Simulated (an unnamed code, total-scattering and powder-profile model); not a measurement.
# A powder scan of Mn4VBi

Simulated profile: kinematic lines, pseudo-Voigt shape with a Gaussian part from the instrument and a Lorentzian part 0.9λ/(D cos θ) + 4ε tan θ from the sample; no absorption or asymmetry.

Set-up: Cu Kα1+Kα2 X-rays, λ = 1.5406 Å (Kα1); 5° to 65° in steps of 0.02°; instrument width H² = U tan²θ + V tan θ + W with U = 0.0233, V = -0.00748, W = 0.00814 deg²; strongest peak 100000 counts, Poisson noise, background 1 % of it at low angle. The phase is pure Mn4VBi. A made-up structure: cell and coordinates come from a PBE relaxation of a made-up starting structure. Peaks picked from the smoothed scan:

```
2θ (°)  height  FWHM (°)
12.536    68.6     0.097
23.886    54.4     0.117
25.217    32.4     0.119
27.057    96.3     0.124
34.022    52.9     0.141
34.998    63.0     0.143
36.386    90.5     0.148
38.211    22.1     0.155
42.807   100.0     0.166
45.558    59.9     0.112
45.670    29.9     0.034
48.872    53.6     0.113
48.997    27.2     0.039
50.659     6.5     0.107
50.790     3.2     0.049
51.747     6.7     0.111
51.882     3.3     0.047
52.072     1.7     0.087
55.097     8.4     0.110
55.243     4.2     0.058
55.769    10.3     0.112
55.917     5.2     0.058
56.743    18.1     0.110
56.895     8.9     0.060
57.753     9.1     0.113
57.908     4.6     0.065
61.512    18.0     0.115
61.680     9.1     0.067
63.383     2.8     0.095
63.669    14.1     0.122
63.846     7.0     0.074
```

Picked widths are read at half the prominence, so those of peaks with close neighbours or at the end of the range are artefacts. Some picked peaks are Kα2 partners.

**Task.** Index the well-separated peaks and refine the cell.

On tetragonal axes (1/d² = (h² + k²)/a² + l²/c²) the peaks free of neighbours at other d are 12.536° = 001, 23.886° = 100, 25.217° = 002, 27.057° = 101, 34.022° = 110, 34.998° = 102, 36.386° = 111, 38.211° = 003, 42.807° = 112, 45.558° = 103, 48.872° = 200, 50.659° = 201, 55.097° = 210, 55.769° = 202, 56.743° = 211, 57.753° = 104, 61.512° = 212. Least squares on the picked positions gives a = 3.7241 Å, c = 7.0601 Å, r.m.s. 0.0052° in 2θ. The other picked peaks are weak, overlap or lie at the end of the range, and are left out of the fit. Where Kα1 and Kα2 aren't resolved the maximum lies above the Kα1 position, which biases the cell low.

The simulation used a = 3.7242 Å, c = 7.0608 Å in P4mm, with an ideal sample; 21 lines above 0.2 % of the strongest lie in the range and 31 maxima were picked. The fitted edges miss the true ones by up to 0.0007 Å.

In the true structure no condition holds for general hkl: the lattice is primitive. The space group sets no further condition on zones or rows. Absences alone leave P4, P-4, P4/m, P422, P4mm, P-42m, P-4m2 and P4/mmm; intensities must choose among them.

Cost of the run (unnamed code, cell relaxation, PBE, spin-polarised, Mn4VBi, 6 atoms, k-mesh 7×7×4, cutoff 420 eV): 3.8 min of wall time on 4 threads of Arm Neoverse V1, shared host.

[Logs are printed without paths, hosts, clocks, repeated set-up lines and the standing remarks that a program may print on its own settings, such as how far it seeks lower states.]

[A formula made up here can match a known compound.]
